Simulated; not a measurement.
**What GeF2 (model cell, started as fluorite) distorts into**

Which phase does GeF2 (model cell, started as fluorite) fall into along its unstable mode, and how much energy does it gain?

Calculated with an electronic-structure code; DFT PBEsol, scalar-relativistic, plane waves, PAW.

Most raw output is cut from this account.

The structure was built from a prototype and need not be the compound's stable phase.

## (1) Set-up

Symmetry: Fm-3m, No. 225, cubic system. Conventional cell: a = 5.453 Å, b = 5.453 Å, c = 5.453 Å, α = 90.00°, β = 90.00°, γ = 90.00°. Nearest to Ge lie 8 F at 2.36 Å. Nearest to F lie 4 Ge at 2.36 Å. Farther neighbours and most contacts between anions are not listed.

## (2) Phonons on a q mesh

The cell comes from relaxations at this level that are not shown. Stability and thermal properties need the whole zone. Linear response on a 4×4×4 q mesh gives force constants as far as a supercell of that size would, and the tensors from the zone-centre run are typed in so that the long-range dipole term is interpolated apart.

input.yaml reads:

```yaml
crystal:
  lattice:
    - [0.0, 2.7266772251, 2.7266772251]
    - [2.7266772251, 0.0, 2.7266772251]
    - [2.7266772251, 2.7266772251, 0.0]
  atoms:
    - { symbol: Ge, position: [0.0, 0.0, 0.0] }
    - { symbol: F, position: [0.25, 0.25, 0.25] }
    - { symbol: F, position: [0.75, 0.75, 0.75] }
kpoints:
  mp_grid: { grid: [8, 8, 8] }
hamiltonian:
  xc: pbesol
scf:
  occupations: { method: fixed }
output:
  eigenvalues: true
phonons:
  method: dfpt
  qmesh: [4, 4, 4]
  temperatures: { t_max: 1000, t_step: 50 }
  qpath:
    path:
      - [[0.0, 0.0, 0.0], [0.5, 0.0, 0.5], [0.625, 0.25, 0.625]]
      - [[0.375, 0.375, 0.75], [0.0, 0.0, 0.0], [0.5, 0.5, 0.5], [0.5, 0.25, 0.75], [0.5, 0.0, 0.5]]
    npoints: 10
  non_analytic_term:
    high_frequency_dielectric_tensor: [[3.8954, 0.0, 0.0], [0.0, 3.8954, 0.0], [0.0, 0.0, 3.8954]]
    born_effective_charges:
      - { species: Ge, tensor: [[3.5123, 0.0, 0.0], [0.0, 3.5123, 0.0], [0.0, 0.0, 3.5123]] }
      - { species: F, tensor: [[-1.7561, 0.0, 0.0], [0.0, -1.7561, 0.0], [0.0, 0.0, -1.7561]] }
      - { species: F, tensor: [[-1.7561, 0.0, 0.0], [0.0, -1.7561, 0.0], [0.0, 0.0, -1.7561]] }
    source: "zone-centre run at this cell"
```

On the command line:

```sh
$ dft run input.yaml --threads 4 --pin off --max-ram 7168MiB --backend cpu --events-out ev --progress --plain --runs-dir out
```

Elapsed: 1.8 min, on 4 threads of Arm Neoverse V1, shared host; peak memory 1.2 GiB; 6.9 min of CPU time.

Numbers from this step:

| Quantity | Value |
| --- | --- |
| gap on the k-mesh | 3.707 eV |
| volume per atom | 13.51 Å³ |
| sum-rule residual before enforcement | 2.10e-5 eV/Å² |
| lowest frequency on the path | -143.4 cm⁻¹ |
| point group | m-3m |
| highest frequency on the path or at a solved wavevector | 376 cm⁻¹ |
| highest optical mode at the zone centre (no LO-TO term) | 260.6 cm⁻¹ |
| lowest optical zone-centre mode | -112.5 cm⁻¹ |
| lowest mode on the q mesh (acoustic modes at Γ apart) | -131.9 cm⁻¹ |

Frequencies (cm⁻¹) solved at each irreducible wavevector; negative means imaginary. Frequencies by wavevector, by row:

| q in reciprocal lattice units | star | mode 1 | mode 2 | mode 3 | mode 4 | mode 5 | mode 6 | mode 7 | mode 8 | mode 9 |
| --- | --- | --- | --- | --- | --- | --- | --- | --- | --- | --- |
| 0 0 0 | 1 | -112.5 | -112.5 | -112.5 | 0 | 0 | 0 | 260.6 | 260.6 | 260.6 |
| 0 0 0.25 | 8 | -115.4 | -115.4 | 74.2 | 74.2 | 115.4 | 216.2 | 240.9 | 240.9 | 353.1 |
| 0 0 -0.5 | 4 | -124.5 | -124.5 | 47.8 | 116.8 | 116.8 | 216.2 | 216.2 | 237.3 | 312.2 |
| 0 0.25 0.25 | 6 | -130.4 | -130.4 | 56.5 | 56.5 | 160.2 | 193.3 | 229.4 | 229.4 | 370.4 |
| 0 0.25 -0.5 | 24 | -126.8 | -111.7 | 62.6 | 112.4 | 127.1 | 182.6 | 193.6 | 217.7 | 346.3 |
| 0 0.25 -0.25 | 12 | -131.9 | -113.3 | 86.3 | 130.7 | 138.6 | 175.2 | 202.6 | 226.9 | 341.9 |
| 0 -0.5 -0.5 | 3 | -126.9 | -126.9 | 24.6 | 91.5 | 91.5 | 176.2 | 176.2 | 230 | 359.5 |
| 0.25 -0.5 -0.25 | 6 | -118.5 | 66.6 | 69.6 | 72.2 | 72.2 | 185.1 | 185.1 | 193.5 | 348.9 |

Interpolated from a 4×4×4 q mesh, with the LO-TO term (at Γ the limit along the path; where Γ stands inside the path, tables give the limit on arrival). Phonon branches along the path, in cm⁻¹:

| point | branch 1 | branch 2 | branch 3 | branch 4 | branch 5 | branch 6 | branch 7 | branch 8 | branch 9 |
| --- | --- | --- | --- | --- | --- | --- | --- | --- | --- |
| Γ | -113 | -113 | 0 | 0 | 0 | 261 | 261 | 261 | 376 |
| halfway | -130 | -130 | 56 | 56 | 160 | 193 | 229 | 229 | 370 |
| X | -127 | -127 | 25 | 92 | 92 | 176 | 176 | 230 | 360 |
| halfway | -124 | -109 | 37 | 73 | 107 | 172 | 184 | 222 | 357 |
| U | -120 | -68 | -41 | 70 | 140 | 160 | 198 | 202 | 352 |
| jump to K | -120 | -68 | -41 | 70 | 140 | 160 | 198 | 202 | 352 |
| halfway | -114 | -105 | 69 | 107 | 139 | 192 | 224 | 237 | 345 |
| Γ | -113 | -113 | 0 | 0 | 0 | 261 | 261 | 261 | 376 |
| halfway | -115 | -115 | 74 | 74 | 115 | 216 | 241 | 241 | 353 |
| L | -124 | -124 | 48 | 117 | 117 | 216 | 216 | 237 | 312 |
| halfway | -117 | -115 | 44 | 130 | 131 | 184 | 188 | 222 | 338 |
| W | -118 | 67 | 70 | 72 | 72 | 185 | 185 | 194 | 349 |
| halfway | -122 | -93 | 45 | 84 | 96 | 176 | 184 | 214 | 354 |
| X | -127 | -127 | 25 | 92 | 92 | 176 | 176 | 230 | 360 |

Symmetry leaves 8 wavevectors to solve. The lowest mode among them, the acoustic zeros apart, lies at q = (0, 0.25, -0.25) and is imaginary, 131.9i cm⁻¹, so the energy falls along it. Between them the interpolated path dips to 143i cm⁻¹.

## (3) The mode frozen in, largest atomic shift 0 Å

The mode followed lies at q = (0, 0.25, 0.25) with frequency 130.4i cm⁻¹ and is 2-fold degenerate, one of the unstable modes though not the softest. At small amplitude the distorted cell has space group no. 92 by a symmetry search on the positions. The undistorted cell that holds it gives the zero of energy on the same k mesh.

System of this step: GeF2 (model cell, started as fluorite). It takes space group Fm-3m (No. 225, cubic). The conventional cell has a = 5.453 Å, b = 5.453 Å, c = 5.453 Å, α = 90.00°, β = 90.00°, γ = 90.00°. Nearest to Ge lie 8 F at 2.36 Å. Nearest to F lie 4 Ge at 2.36 Å. Farther neighbours and most contacts between anions are not listed.

input.yaml reads:

```yaml
crystal:
  lattice:
    - [0.0, -2.7266772251, -2.7266772251]
    - [0.0, 2.7266772251, -2.7266772251]
    - [10.9067089003, 0.0, 0.0]
  atoms:
    - { symbol: Ge, position: [0.5, 0.5, 0.75] }
    - { symbol: Ge, position: [0.5, 0.5, 0.25] }
    - { symbol: Ge, position: [0.0, 0.0, 0.5] }
    - { symbol: Ge, position: [0.0, 0.0, 0.0] }
    - { symbol: F, position: [0.0, 0.5, 0.875] }
    - { symbol: F, position: [0.0, 0.5, 0.375] }
    - { symbol: F, position: [0.5, 0.0, 0.625] }
    - { symbol: F, position: [0.5, 0.0, 0.125] }
    - { symbol: F, position: [0.0, 0.5, 0.125] }
    - { symbol: F, position: [0.0, 0.5, 0.625] }
    - { symbol: F, position: [0.5, 0.0, 0.875] }
    - { symbol: F, position: [0.5, 0.0, 0.375] }
kpoints:
  mp_grid: { grid: [6, 6, 2] }
hamiltonian:
  xc: pbesol
scf:
  occupations: { method: gaussian, width: 0.02 }
output:
  forces: true
  stress: true
  eigenvalues: true
```

It took 3.5 s on 4 threads; peak memory 0.61 GiB; 13 s of CPU time.

This step gave:

* pressure: 0.001255 GPa
* energy from the undistorted cell: 0 meV/atom

At this level the gap is 3.71 eV on the k-mesh of the self-consistent run, which can miss the band edges.

## (4) The mode frozen in, largest atomic shift 0.32 Å

The atoms are moved along the unstable eigenvector, the largest shift by 0.32 Å, with the cell fixed.

input.yaml reads:

```yaml
crystal:
  lattice:
    - [0.0, -2.7266772251, -2.7266772251]
    - [0.0, 2.7266772251, -2.7266772251]
    - [10.9067089003, 0.0, 0.0]
  atoms:
    - { symbol: Ge, position: [0.4646511641, 0.4646511641, 0.75] }
    - { symbol: Ge, position: [0.5353488359, 0.5353488359, 0.25] }
    - { symbol: Ge, position: [-0.0353488359, 0.0353488359, 0.5] }
    - { symbol: Ge, position: [0.0353488359, -0.0353488359, 0.0] }
    - { symbol: F, position: [0.0417776565, 0.5717020921, 0.875] }
    - { symbol: F, position: [-0.0417776565, 0.4282979079, 0.375] }
    - { symbol: F, position: [0.5717020921, 0.0417776565, 0.625] }
    - { symbol: F, position: [0.4282979079, -0.0417776565, 0.125] }
    - { symbol: F, position: [-0.0717020921, 0.5417776565, 0.125] }
    - { symbol: F, position: [0.0717020921, 0.4582223435, 0.625] }
    - { symbol: F, position: [0.4582223435, 0.0717020921, 0.875] }
    - { symbol: F, position: [0.5417776565, -0.0717020921, 0.375] }
kpoints:
  mp_grid: { grid: [6, 6, 2] }
hamiltonian:
  xc: pbesol
scf:
  occupations: { method: gaussian, width: 0.02 }
output:
  forces: true
  stress: true
  eigenvalues: true
```

The job ended after 4.8 s (4 threads; peak memory 0.57 GiB).

A gap read on the k-mesh alone can miss the band edges.

This step gave:

- pressure: 5.964 GPa
- gap on the k-mesh: 3.682 eV
- energy from the undistorted cell: -23.40 meV/atom

The energy, extrapolated to zero smearing, is -23.40 meV/atom against the undistorted cell.

## (5) Energy along the mode, all amplitudes (two of the runs are shown above)

An imaginary frequency means negative curvature, so the energy should fall and then rise again as anharmonic terms take over.

This step gave:

```
depth at the lowest point sampled  : 23.40 meV/atom
largest atomic shift at that point : 0.32 Å
```

Energy from the parent against largest atomic shift:

| largest atomic shift (Å) | energy from the parent (meV/atom) |
| --- | --- |
| 0.000 | 0 |
| 0.040 | -1.06 |
| 0.080 | -4.10 |
| 0.140 | -11.4 |
| 0.220 | -21.8 |
| 0.320 | -23.4 |
| 0.450 | 27.2 |

Displacement at unit largest shift by atom:

| atom | x (Å) | y (Å) | z (Å) | size |
| --- | --- | --- | --- | --- |
| Ge1 | 0.00 | 0.00 | 0.60 | 0.60 |
| Ge2 | 0.00 | 0.00 | -0.60 | 0.60 |
| Ge3 | 0.00 | 0.60 | 0.00 | 0.60 |
| Ge4 | 0.00 | -0.60 | 0.00 | 0.60 |
| F5 | 0.00 | 0.26 | -0.97 | 1.00 |
| F6 | 0.00 | -0.26 | 0.97 | 1.00 |
| F7 | 0.00 | -0.26 | -0.97 | 1.00 |
| F8 | 0.00 | 0.26 | 0.97 | 1.00 |
| F9 | 0.00 | 0.97 | 0.26 | 1.00 |
| F10 | 0.00 | -0.97 | -0.26 | 1.00 |
| F11 | 0.00 | 0.97 | -0.26 | 1.00 |
| F12 | 0.00 | -0.97 | 0.26 | 1.00 |

The lowest of the steps tried is at 0.32 Å, 23.4 meV/atom below the parent; the bottom of the well need not coincide with a step.

## (6) Relaxation from the frozen mode

Starting from the lowest point found, all atoms and the cell are let go, so that strain and other modes of the same symmetry can join in.

Edit input.yaml of step 4 so:

```diff
@@ -23,3 +23,3 @@
 scf:
-  occupations: { method: gaussian, width: 0.02 }
+  occupations: { method: fixed }
 output:
@@ -28 +28,6 @@
   eigenvalues: true
+relax:
+  adjacent_minimum: "off"
+  f_tol: 0.002
+  max_steps: 120
+  cell: { stress_tol: 0.03 }
```

The job ended after 4.6 min (4 threads; peak memory 0.75 GiB; 18 min of CPU time).

Step by step (22 of 38):

| step | energy less that of the first step (eV) | largest force component (eV/Å) | pressure (GPa) | volume (Å³) |
| --- | --- | --- | --- | --- |
| 1 | 0.0000 | 0.2103 | 5.96 | 162.18 |
| 3 | -0.4250 | 0.3707 | -1.78 | 177.08 |
| 5 | -0.7738 | 0.3453 | 1.07 | 183.25 |
| 6 | -0.8688 | 0.0646 | 1.28 | 181.95 |
| 8 | -0.8894 | 0.0123 | 0.03 | 184.51 |
| 10 | -0.8885 | 0.0008 | 0.00 | 184.81 |
| 12 | -1.3938 | 0.0617 | 1.18 | 196.08 |
| 13 | -1.3696 | 0.1516 | 0.40 | 207.15 |
| 15 | -1.3735 | 0.0052 | 0.00 | 207.67 |
| 17 | -1.3702 | 0.1362 | -0.40 | 207.79 |
| 19 | -1.3716 | 0.0007 | -0.01 | 207.96 |
| 20* | -1.5712 | 0.0062 | 0.78 | 207.96 |
| 22 | -1.5755 | 0.0237 | 0.11 | 219.72 |
| 24 | -1.5703 | 0.0096 | 0.04 | 221.01 |
| 26 | -1.5702 | 0.0002 | 0.00 | 221.03 |
| 27* | -1.6388 | 0.0029 | 0.18 | 221.03 |
| 29 | -1.6305 | 0.0022 | 0.00 | 225.69 |
| 31 | -1.6307 | 0.0010 | 0.00 | 225.64 |
| 33 | -1.6450 | 0.0006 | 0.01 | 226.72 |
| 34 | -1.6438 | 0.0004 | 0.00 | 227.13 |
| 36 | -1.6478 | 0.0027 | 0.01 | 227.49 |
| 38* | -1.6490 | 0.0006 | 0.00 | 227.53 |

Relaxation steps marked * repeat the geometry before them on a plane-wave basis chosen anew for their cell, so energy and pressure can jump there. Other such steps can lie between the rows shown. Relaxation step 17 was tried and not accepted.

Forces are held to the 8 operations that the run works with; a distortion that breaks them can't arise in this run.

| cell as run | before | after | change |
| --- | --- | --- | --- |
| a (Å) | 3.856 | 4.718 | +22.4 % |
| b (Å) | 3.856 | 4.718 | +22.4 % |
| c (Å) | 10.907 | 10.222 | -6.3 % |
| volume (Å³/atom) | 13.51 | 18.96 | +40.3 % |

The atoms that moved most (Å, as changes of fractional coordinates times the final cell):

| atom | dx | dy | dz | length |
| --- | --- | --- | --- | --- |
| F11 | -0.380 | 0.282 | 0.335 | 0.580 |
| F5 | 0.380 | -0.335 | -0.282 | 0.580 |
| F10 | 0.380 | -0.282 | 0.335 | 0.580 |
| F6 | 0.380 | 0.335 | 0.282 | 0.580 |
| F8 | -0.380 | -0.335 | 0.282 | 0.580 |
| F12 | -0.380 | -0.282 | -0.335 | 0.580 |
| F9 | 0.380 | 0.282 | -0.335 | 0.580 |
| F7 | -0.380 | 0.335 | -0.282 | 0.580 |

The relaxed structure:

```
Ge F
1.0
     0.00000   -3.33615   -3.33615
     0.00000    3.33615   -3.33615
    10.22160    0.00000    0.00000
Ge F
4 8
Direct
  0.41047 0.41047 0.75000
  0.58953 0.58953 0.25000
  0.91047 0.08953 0.50000
  0.08953 0.91047 0.00000
  0.13421 0.56370 0.91216
  0.86579 0.43630 0.41216
  0.56370 0.13421 0.58784
  0.43630 0.86579 0.08784
  0.93630 0.63421 0.16216
  0.06370 0.36579 0.66216
  0.36579 0.06370 0.83784
  0.63421 0.93630 0.33784
```

This step gave:

```
pressure          : -0.002385 GPa
gap on the k-mesh : 4.468 eV
volume per atom   : 18.96 Å³
```

The distorted start has space group P4_12_12; the relaxation ends in P4_12_12.

## (7) What came out

| Quantity | Value |
| --- | --- |
| unstable mode of the parent | q = (0, 0.25, 0.25), 130i cm⁻¹ |
| depth at the lowest point sampled | 23.4 meV/atom |
| largest atomic shift at that point | 0.32 Å |
| space group reached (within 0.01 Å) | P4_12_12 |
| energy gained over the parent (first relaxation, on the mesh of the frozen mode) | 161 meV/atom |
| volume per atom, phase reached | 19.0 Å³ |
| gap on the k-mesh, phase reached | 4.47 eV |

Along this mode the structure falls into P4_12_12, 161 meV/atom below the parent. At the parent's cell the well is 23.40 meV/atom deep on the steps tried, with its lowest point at a shift of 0.32 Å. Relaxing atoms and cell changes the gain by +137.42 meV/atom against the lowest step (energies at zero smearing). Most of the total comes from this relaxation. The modes of the phase reached were not computed on this path. Of the 4 patterns followed to their end from this parent, this one reaches the lowest energy. Each path keeps the symmetry of its pattern, so a lower phase may lie along a pattern not tried. The program warns that the interpolation holds no quadrupole term, so branches close to Γ can be off in this crystal. The volume moved by more than a tenth on the k mesh of the start, so the energy gain is rough. The starting cell was built on a prototype and not taken from a measurement, so the phase need not exist.

[Logs are printed without paths, hosts, clocks, repeated set-up lines and the standing remarks that a program may print on its own settings, such as how far it seeks lower states.]

[Hosts, paths, dates, database ids (printed as entryN), source tags and the programs' standing remarks are cut or masked in the printed files.]
